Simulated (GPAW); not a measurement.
**STM contrast on 1T-SiSTe monolayer**

Aim: Tersoff-Hamann images of 1T-SiSTe monolayer at several biases.

Main program and level: GPAW 26.7.0; GPAW, PAW setups; layer in a repeated cell with vacuum, relaxation of atoms and in-plane cell, in the first sound run; inputs show where later runs differ.

## (1) The structure

The cell holds 3 atoms: 1 Te, 1 Si and 1 S. Its edges and angles: a = 3.361 Å, b = 3.361 Å, c = 16.305 Å, α = 90.0°, β = 90.0°, γ = 120.0°. Vacuum lies along c.

## (2) Relaxing the atoms

The atoms are relaxed first, since the surface dipole, and with it the work function, follows the positions of the outer layers.

File run.py:

```python
import json
import numpy as np
from ase import Atoms
from ase.filters import FrechetCellFilter
from ase.optimize import BFGS
from gpaw import GPAW, PW

slab = Atoms(
    ['Te', 'Si', 'S'],
    positions=[
        [1.68065, 0.97032, 7.00000],
        [0.00000, 0.00000, 8.41035],
        [-0.00000, 1.94065, 9.30478]],
    cell=[[3.3613, 0.0, 0.0], [-1.68065, 2.91097, 0.0], [0.0, 0.0, 16.3048]],
    pbc=[True, True, True])

slab.calc = GPAW(mode=PW(600), xc='PBE', kpts={'size': (9, 9, 1), 'gamma': True},
                 occupations={'name': 'fermi-dirac', 'width': 0.05}, nbands='200%',
                 convergence={'density': 1e-05}, maxiter=200,
                 symmetry={'tolerance': 1e-3}, txt='slab.txt')
result = {}
# The in-plane cell is free; stress needs a cell that repeats along all three vectors
path = []
opt = BFGS(FrechetCellFilter(slab, mask=[1, 1, 0, 0, 0, 1]), maxstep=0.2)
opt.attach(lambda: path.append((slab.get_potential_energy(), slab.positions.tolist(), slab.get_forces().tolist())))
result['relaxed'] = bool(opt.run(fmax=0.02, steps=45))
result['path'] = path
result['cell'] = slab.cell.tolist()
print('in-plane lattice', slab.cell.cellpar().round(4)[[0, 1, 5]])
energy = slab.get_potential_energy()
fermi = slab.calc.get_fermi_level()
v = slab.calc.get_electrostatic_potential().mean((0, 1)) - fermi
n = slab.calc.get_pseudo_density().mean((0, 1))
L = slab.cell[2, 2]
z = np.arange(len(v)) * L / len(v)
low, high = slab.positions[:, 2].min(), slab.positions[:, 2].max()
below, above = np.interp([low - 4.8, high + 4.8], z, v)
slopes = [np.interp(x, z, np.gradient(v, z)) for x in (low - 4.8, high + 4.8)]
eps = np.array([[slab.calc.get_eigenvalues(k, s) for k in range(len(slab.calc.get_ibz_k_points()))]
                for s in range(slab.calc.get_number_of_spins())]) - fermi
top, bottom = eps[eps < 0].max(), eps[eps > 0].min()
dipole = slab.get_dipole_moment()[2]
print(f'energy {energy:.4f} eV, Fermi level {fermi:.4f} eV, dipole {dipole:.5f} e A')
print(f'potential 4.8 A off the faces, from the Fermi level: lower {below:.4f} eV, upper {above:.4f} eV')
print(f'slope of the potential there: lower {slopes[0]:.5f}, upper {slopes[1]:.5f} eV/A')
print(f'nearest levels on the mesh: {top:.4f} and {bottom:.4f} eV')
print('magnetic moment', round(slab.get_magnetic_moment(), 3))
result.update(energy=energy, fermi=fermi, dipole=dipole, below=below, above=above, slopes=slopes, edges=[top, bottom],
              z=z.tolist(), v=v.tolist(), n=n.tolist(), positions=slab.positions.tolist(),
              forces=slab.get_forces(apply_constraint=False).tolist(), moments=slab.get_magnetic_moments().tolist())
json.dump(result, open('result.json', 'w'))
```

Run with:

```
$ OMP_NUM_THREADS=1 OPENBLAS_NUM_THREADS=1 python run.py
```

Log:

```text
Step          Energy          fmax
BFGS:    0      -10.550004        6.136455
BFGS:    1      -11.883693        4.123001
BFGS:    2      -12.937598        1.422116
BFGS:    3      -13.030626        0.546426
BFGS:    4      -13.043405        0.322511
BFGS:    5      -13.048712        0.314716
BFGS:    6      -13.057032        0.209449
BFGS:    7      -13.061348        0.189209
BFGS:    8      -13.062935        0.117391
BFGS:    9      -13.063263        0.056131
BFGS:   10      -13.063381        0.022087
BFGS:   11      -13.063412        0.005087
in-plane lattice [  3.5322   3.5322 120.    ]
energy -13.0592 eV, Fermi level -0.3640 eV, dipole -0.06269 e A
potential 4.8 A off the faces, from the Fermi level: lower 4.5959 eV, upper 4.8337 eV
slope of the potential there: lower -0.06429, upper -0.06414 eV/A
nearest levels on the mesh: -0.1597 and 0.0564 eV
magnetic moment 0.0
```

Wall time 5.7 min (1 thread of Intel Xeon Platinum 8175M at 2.50GHz (Skylake/Cascade Lake), shared host); peak memory 0.29 GiB.

This step gave:

```
dipole along the normal                    : -0.06269 e·Å
levels nearest the Fermi level on the mesh : -0.1597, 0.05642 eV from the Fermi level
```

The electrostatic potential energy of an electron (without an applied field's), less the Fermi level, planar mean by z:

| z (Å) | electrostatic potential energy of an electron (without an applied field's), less the Fermi level, planar mean (eV) |
| --- | --- |
| 0 | 4.72 |
| 1 | 4.65 |
| 2 | 4.59 |
| 3 | 4.52 |
| 4 | 4.42 |
| 5 | 3.78 |
| 6 | -5.23 |
| 7 | -14.8 |
| 8 | -7.36 |
| 9 | -7.24 |
| 10 | -7.65 |
| 11 | 4.38 |
| 12 | 4.96 |
| 13 | 4.93 |
| 14 | 4.86 |
| 15 | 4.80 |
| 16 | 4.73 |

Pseudo valence density, planar mean against z:

| z (Å) | pseudo valence density, planar mean (e/Å³) |
| --- | --- |
| 2.5 | 2.2e-5 |
| 3.0 | 9.1e-5 |
| 3.5 | 3.8e-4 |
| 4.0 | 0.00162 |
| 4.5 | 0.00683 |
| 5.0 | 0.0282 |
| 5.5 | 0.105 |
| 6.0 | 0.272 |
| 6.5 | 0.157 |
| 7.0 | 0.288 |
| 7.5 | 0.331 |
| 8.0 | 0.247 |
| 8.5 | 0.220 |
| 9.0 | 0.386 |
| 9.5 | 0.388 |
| 10.0 | 0.341 |
| 10.5 | 0.153 |
| 11.0 | 0.0364 |
| 11.5 | 0.00767 |
| 12.0 | 0.00164 |
| 12.5 | 3.6e-4 |
| 13.0 | 7.9e-5 |
| 13.5 | 1.8e-5 |

The relaxation lowered the energy of the cell by 2.52 eV (energies extrapolated to zero smearing; the optimiser's log prints free energies). The largest force left on a free atom is 0.0051 eV/Å.

## (3) Plane waves, PBE

The work function is the vacuum plateau of the electrostatic potential less the Fermi level; a dipole layer lets the two faces have plateaus of their own.

This step: GPAW, PAW setups; slab in vacuum (GPAW 26.7.0).

The cell differs from the one that the last finished run ended in (c 16.305 → 16.999 Å).

File run.py:

```python
import json
import numpy as np
from ase import Atoms
from ase.dft.stm import STM
from gpaw import GPAW, PW

slab = Atoms(
    ['Te', 'Si', 'S'],
    positions=[
        [1.76611, 1.01966, 7.00000],
        [-0.00000, -0.00000, 8.74127],
        [-0.00000, 2.03933, 9.99877]],
    cell=[[3.53221, -0.0, 0.0], [-1.76611, 3.05899, 0.0], [0.0, 0.0, 16.9988]],
    pbc=[True, True, False])

slab.calc = GPAW(mode=PW(400), xc='PBE', kpts={'size': (9, 9, 1), 'gamma': True},
                 occupations={'name': 'fermi-dirac', 'width': 0.05}, nbands='200%',
                 convergence={'density': 1e-05}, maxiter=200,
                 poissonsolver={'dipolelayer': 'xy'},
                 symmetry={'tolerance': 1e-3}, txt='slab.txt')
result = {}
energy = slab.get_potential_energy()
fermi = slab.calc.get_fermi_level()
v = slab.calc.get_electrostatic_potential().mean((0, 1)) - fermi
n = slab.calc.get_pseudo_density().mean((0, 1))
L = slab.cell[2, 2]
z = np.arange(len(v)) * L / len(v)
low, high = slab.positions[:, 2].min(), slab.positions[:, 2].max()
below, above = np.interp([low - 4.8, high + 4.8], z, v)
slopes = [np.interp(x, z, np.gradient(v, z)) for x in (low - 4.8, high + 4.8)]
eps = np.array([[slab.calc.get_eigenvalues(k, s) for k in range(len(slab.calc.get_ibz_k_points()))]
                for s in range(slab.calc.get_number_of_spins())]) - fermi
top, bottom = eps[eps < 0].max(), eps[eps > 0].min()
dipole = slab.get_dipole_moment()[2]
print(f'energy {energy:.4f} eV, Fermi level {fermi:.4f} eV, dipole {dipole:.5f} e A')
print(f'potential 4.8 A off the faces, from the Fermi level: lower {below:.4f} eV, upper {above:.4f} eV')
print(f'slope of the potential there: lower {slopes[0]:.5f}, upper {slopes[1]:.5f} eV/A')
print(f'nearest levels on the mesh: {top:.4f} and {bottom:.4f} eV')
print('magnetic moment', round(slab.get_magnetic_moment(), 3))
result.update(energy=energy, fermi=fermi, dipole=dipole, below=below, above=above, slopes=slopes, edges=[top, bottom],
              z=z.tolist(), v=v.tolist(), n=n.tolist(), positions=slab.positions.tolist(),
              forces=slab.get_forces(apply_constraint=False).tolist(), moments=slab.get_magnetic_moments().tolist())

# Images need the states of the whole zone, up to time reversal
slab.calc = slab.calc.fixed_density(symmetry={'point_group': False}, txt='states.txt', nbands='260%',
                                    convergence={'bands': 'CBM+0.8'})
stm = STM(slab)
result['stm'] = []
for bias in [-0.5, 0.5]:
    height = high + 4.0
    current = stm.get_averaged_current(bias, height)
    x, y, h = stm.scan(bias, current)
    i, f = divmod(height / L * stm.ldos.shape[2], 1)
    I = abs((1 - f) * stm.ldos[:, :, int(i)] + f * stm.ldos[:, :, int(i) + 1])
    print(f'bias {bias} V: mean current at 4.0 A {current:.4e}, corrugation {np.ptp(h):.4f} A')
    result['stm'].append(dict(bias=bias, current=current, h=(h - high).tolist(), I=I.tolist()))
json.dump(result, open('result.json', 'w'))
```

Log:

```text
energy -13.0347 eV, Fermi level -0.5499 eV, dipole -0.04240 e A
potential 4.8 A off the faces, from the Fermi level: lower 4.3745 eV, upper 5.0804 eV
slope of the potential there: lower -0.00018, upper 0.00001 eV/A
nearest levels on the mesh: -0.1614 and 0.0568 eV
magnetic moment 0.0
bias -0.5 V: mean current at 4.0 A 2.2230e-07, corrugation 0.0372 A
bias 0.5 V: mean current at 4.0 A 5.2822e-07, corrugation 0.4361 A
```

Wall time 69 s (1 thread); peak memory 0.28 GiB.

This step gave:

```
dipole along the normal                    : -0.04240 e·Å
levels nearest the Fermi level on the mesh : -0.1614, 0.05677 eV from the Fermi level
upper work function                        : 5.080 eV
lower work function                        : 4.375 eV
corrugation -0.5                           : 0.03716 Å
corrugation 0.5                            : 0.4361 Å
```

Table of electrostatic potential energy of an electron (without an applied field's), less the Fermi level, planar mean by z:

| z (Å) | electrostatic potential energy of an electron (without an applied field's), less the Fermi level, planar mean (eV) |
| --- | --- |
| 0 | 4.73 |
| 1 | 4.37 |
| 2 | 4.37 |
| 3 | 4.37 |
| 4 | 4.36 |
| 5 | 4.14 |
| 6 | 0.408 |
| 7 | -21.0 |
| 8 | -4.06 |
| 9 | -10.3 |
| 10 | -15.7 |
| 11 | 3.16 |
| 12 | 5.00 |
| 13 | 5.08 |
| 14 | 5.08 |
| 15 | 5.08 |
| 16 | 5.08 |

The pseudo valence density, planar mean oscillates, so the rows of the table below give means over windows of 1 Å about each position, cut where the curve ends. Its maxima inside the range that stand out by 2 % of the span (Å: e/Å³): 6.6: 0.287, 7.6: 0.362, 9.6: 0.433. Its minima: 7.0: 0.103, 8.7: 0.201.

Table of pseudo valence density, planar mean by z; means over each step:

| z (Å) | pseudo valence density, planar mean (e/Å³) |
| --- | --- |
| 2 | 3.0e-6 |
| 3 | 5.2e-5 |
| 4 | 8.9e-4 |
| 5 | 0.0150 |
| 6 | 0.163 |
| 7 | 0.218 |
| 8 | 0.300 |
| 9 | 0.288 |
| 10 | 0.364 |
| 11 | 0.125 |
| 12 | 0.00694 |
| 13 | 3.2e-4 |
| 14 | 1.6e-5 |

Tip height over the top atom over a1 and a2. Sample bias -0.5 V, constant current at the mean current 4.0 Å over the top atom.

Ten even steps from '_' (3.982 Å) to '@' (4.019 Å):
```
++%%@@**--==**++====++**==--**@@%%++
##@@@@++::++####++####++::++@@@@##++
++**++::..==++----++==..::++**++====
----::....::......::....::----==++==
--==++==::::----::::==++==--++####++
==**##++..--==--..++##**==++%%@@%%++
--++##--..----..--##++--==########==
..==++--..::..--++==..::++==::==++::
__==##++::::++##==____++++....++++__
..++##==..==##++..__**@@++::++@@**__
--**++....++**--::++@@%%++++%%@@++::
====::::::======++++++++**++++++++==
----++++----++##==..::++++::..==##++
--**@@**--++%%##::..++%%++..::##%%++
++@@@@++==##@@##==++@@@@++==##@@##==
##%%##==++##%%##++++**++++##%%##++==
++++++====++++==::____::==++++====++
--++##++----==--..__..--==----++##++
```
Columns: a1 from 0 to 0.944; rows upwards: a2 from 0 to 0.944.

Local density of states summed over the bias window over a1 and a2. Sample bias -0.5 V, constant height 4.0 Å over the top atom.

Ten even steps from '0' (2.10 × 1e-7 arbitrary) to '9' (2.34 × 1e-7 arbitrary):
```
589634664466436985
799535875785359975
565214533541256555
333112111211333454
345422332245435775
468513531586469996
367313313763477774
145312135412542452
047522574016611661
168414861169525961
365115632698668962
443234445656665654
335533674126621476
369635972158512795
599547974699647974
787557975666579755
555545642112465455
357533431013433575
```
Columns: a1 from 0 to 0.944; rows upwards: a2 from 0 to 0.944.

Tip height over the top atom over a1 and a2. Sample bias 0.5 V, constant current at the mean current 4.0 Å over the top atom.

Values in Å, 12 rows by 16 columns, each cell a mean:
```
3.77 3.79 3.84 3.91 3.96 3.99 4.01 4.02 4.02 4.00 3.98 3.95 3.89 3.82 3.79 3.77
3.83 3.85 3.90 3.94 3.97 3.99 4.00 4.01 4.00 3.98 3.96 3.93 3.88 3.84 3.82 3.82
3.93 3.95 3.96 3.97 3.98 3.99 3.99 3.99 3.98 3.97 3.96 3.95 3.94 3.92 3.92 3.92
3.99 3.99 3.99 3.99 3.99 3.99 3.99 3.99 3.99 3.99 3.99 3.99 3.99 3.99 3.99 3.99
4.03 4.02 4.01 4.00 3.99 3.99 4.00 4.00 4.01 4.03 4.04 4.06 4.07 4.07 4.06 4.05
4.04 4.02 4.00 3.99 3.99 3.99 4.00 4.02 4.04 4.07 4.09 4.11 4.11 4.11 4.09 4.07
4.03 4.00 3.98 3.97 3.97 3.99 4.01 4.05 4.08 4.11 4.13 4.14 4.14 4.13 4.10 4.07
4.01 3.97 3.95 3.95 3.96 3.99 4.03 4.07 4.11 4.13 4.15 4.16 4.15 4.12 4.09 4.05
3.95 3.90 3.89 3.91 3.95 3.99 4.04 4.09 4.12 4.14 4.15 4.14 4.12 4.09 4.05 4.00
3.86 3.82 3.83 3.88 3.94 3.99 4.05 4.09 4.12 4.12 4.12 4.11 4.08 4.04 3.99 3.93
3.78 3.77 3.81 3.86 3.93 3.99 4.04 4.07 4.09 4.09 4.08 4.05 4.01 3.96 3.89 3.83
3.74 3.76 3.81 3.87 3.94 3.99 4.03 4.05 4.05 4.05 4.03 4.00 3.95 3.88 3.82 3.77
```
Columns: a1 from 0 to 0.944; rows upwards: a2 from 0 to 0.944.

Local density of states summed over the bias window over a1 and a2. Sample bias 0.5 V, constant height 4.0 Å over the top atom.

Values in units of 1e-7 arbitrary, 12 rows by 16 columns, each cell a mean:
```
2.9 3.1 3.5 4.0 4.6 5.0 5.5 5.6 5.6 5.4 4.9 4.4 3.9 3.4 3.1 2.9
3.4 3.6 4.0 4.4 4.7 5.0 5.3 5.4 5.2 4.9 4.6 4.2 3.8 3.5 3.4 3.3
4.3 4.4 4.6 4.7 4.9 5.1 5.2 5.1 5.0 4.7 4.6 4.5 4.3 4.2 4.2 4.2
5.1 5.1 5.0 5.1 5.1 5.1 5.1 5.1 5.1 5.0 5.1 5.2 5.2 5.2 5.2 5.2
5.8 5.6 5.4 5.3 5.1 5.1 5.2 5.4 5.5 5.8 6.0 6.2 6.3 6.3 6.3 6.1
6.0 5.7 5.4 5.1 5.0 5.1 5.3 5.6 6.0 6.4 6.7 7.0 7.2 7.1 6.8 6.4
5.9 5.4 4.9 4.7 4.8 5.1 5.5 6.1 6.6 7.1 7.6 7.9 7.8 7.5 7.0 6.5
5.4 4.8 4.5 4.5 4.6 5.1 5.8 6.4 7.1 7.7 8.1 8.2 7.9 7.4 6.8 6.1
4.5 4.0 3.9 4.0 4.5 5.2 5.9 6.7 7.4 7.8 8.0 7.8 7.4 6.7 6.0 5.2
3.6 3.4 3.4 3.7 4.4 5.2 6.0 6.7 7.2 7.5 7.4 7.1 6.6 5.9 5.1 4.3
3.0 2.9 3.2 3.7 4.3 5.2 5.9 6.4 6.7 6.7 6.6 6.1 5.5 4.7 3.9 3.4
2.7 2.8 3.2 3.7 4.4 5.1 5.7 6.1 6.2 6.1 5.8 5.3 4.6 3.9 3.3 2.9
```
Columns: a1 from 0 to 0.944; rows upwards: a2 from 0 to 0.944.

The potential is flat to 1.8e-4 eV/Å where it is read, so the vacuum is wide enough.

## (4) A changed run

One more run, with changed settings.

Edit run.py of step 3 so:

```diff
@@ -3,4 +3,4 @@
 from ase import Atoms
-from ase.dft.stm import STM
 from gpaw import GPAW, PW
+from gpaw.external import ConstantElectricField
 
@@ -17,4 +17,5 @@
                  occupations={'name': 'fermi-dirac', 'width': 0.05}, nbands='200%',
-                 convergence={'density': 1e-05}, maxiter=200,
+                 convergence={'density': 1e-05}, maxiter=75,
                  poissonsolver={'dipolelayer': 'xy'},
+                 external=ConstantElectricField(3.0, [0, 0, 1]),
                  symmetry={'tolerance': 1e-3}, txt='slab.txt')
@@ -42,16 +43,2 @@
               forces=slab.get_forces(apply_constraint=False).tolist(), moments=slab.get_magnetic_moments().tolist())
-
-# Images need the states of the whole zone, up to time reversal
-slab.calc = slab.calc.fixed_density(symmetry={'point_group': False}, txt='states.txt', nbands='260%',
-                                    convergence={'bands': 'CBM+0.8'})
-stm = STM(slab)
-result['stm'] = []
-for bias in [-0.5, 0.5]:
-    height = high + 4.0
-    current = stm.get_averaged_current(bias, height)
-    x, y, h = stm.scan(bias, current)
-    i, f = divmod(height / L * stm.ldos.shape[2], 1)
-    I = abs((1 - f) * stm.ldos[:, :, int(i)] + f * stm.ldos[:, :, int(i) + 1])
-    print(f'bias {bias} V: mean current at 4.0 A {current:.4e}, corrugation {np.ptp(h):.4f} A')
-    result['stm'].append(dict(bias=bias, current=current, h=(h - high).tolist(), I=I.tolist()))
 json.dump(result, open('result.json', 'w'))
```

Log:

```text
energy -14.8474 eV, Fermi level -3.4749 eV, dipole 1.46100 e A
potential 4.8 A off the faces, from the Fermi level: lower 21.1572 eV, upper -1.4595 eV
slope of the potential there: lower -1.89573, upper 0.04112 eV/A
nearest levels on the mesh: -0.0722 and 0.0262 eV
magnetic moment 0.0
```

The job ended after 1.8 min (1 thread; peak memory 0.23 GiB).

The run finished. A setting was moved off its sound value on purpose, so it serves as a test and not as the result.

The fault put into the input: a field far too strong (field = 3.0).

Side by side:

| quantity | this run | sound run | difference |
| --- | --- | --- | --- |
| dipole along the normal (e·Å) | 1.4610 | -0.042396 | 1.50 |

The dipole along the normal changes sign: 1.46 e·Å against -0.0424 e·Å.

## (5) Summary of results

```
work function, upper and lower face : 5.080 and 4.375 eV
dipole along the normal             : -0.0424 e Å
corrugation at -0.5 V               : 0.0372 Å as printed, 0.011 Å or less without short-wave noise
corrugation at 0.5 V                : 0.436 Å
```

At -0.5 V GPAW's map carries short-wave noise, which can't be real at this height: without waves under 1.5 Å it spans 0.011 Å against 0.037 Å printed. The reading below uses the filtered value, which may still be too high. The corrugation at constant current is largest at 0.5 V, where the tip height varies by 0.44 Å over the cell. Negative sample bias images filled states, positive bias empty ones. The two faces differ by 0.71 eV, the step that the slab's dipole makes (e p/(ε0 A) gives 0.71 eV), so the dipole layer is needed. The images are of Tersoff-Hamann type: an s-wave tip, no tip-sample forces, heights closer than in a microscope. The starting lattice was a guess from atomic radii; the relaxation moved it by 5 %. The relaxation of atoms and cell ran in a fully periodic cell without the dipole layer, so the atoms of this polar layer felt a small spurious field. The layer's cell and atoms come from the relaxation; spin-orbit coupling and temperature are left out.

[Logs are printed without paths, hosts, clocks, repeated set-up lines and the standing remarks that a program may print on its own settings, such as how far it seeks lower states.]

[Hosts, paths, dates, database ids (printed as entryN), source tags and the programs' standing remarks are cut or masked in the printed files.]
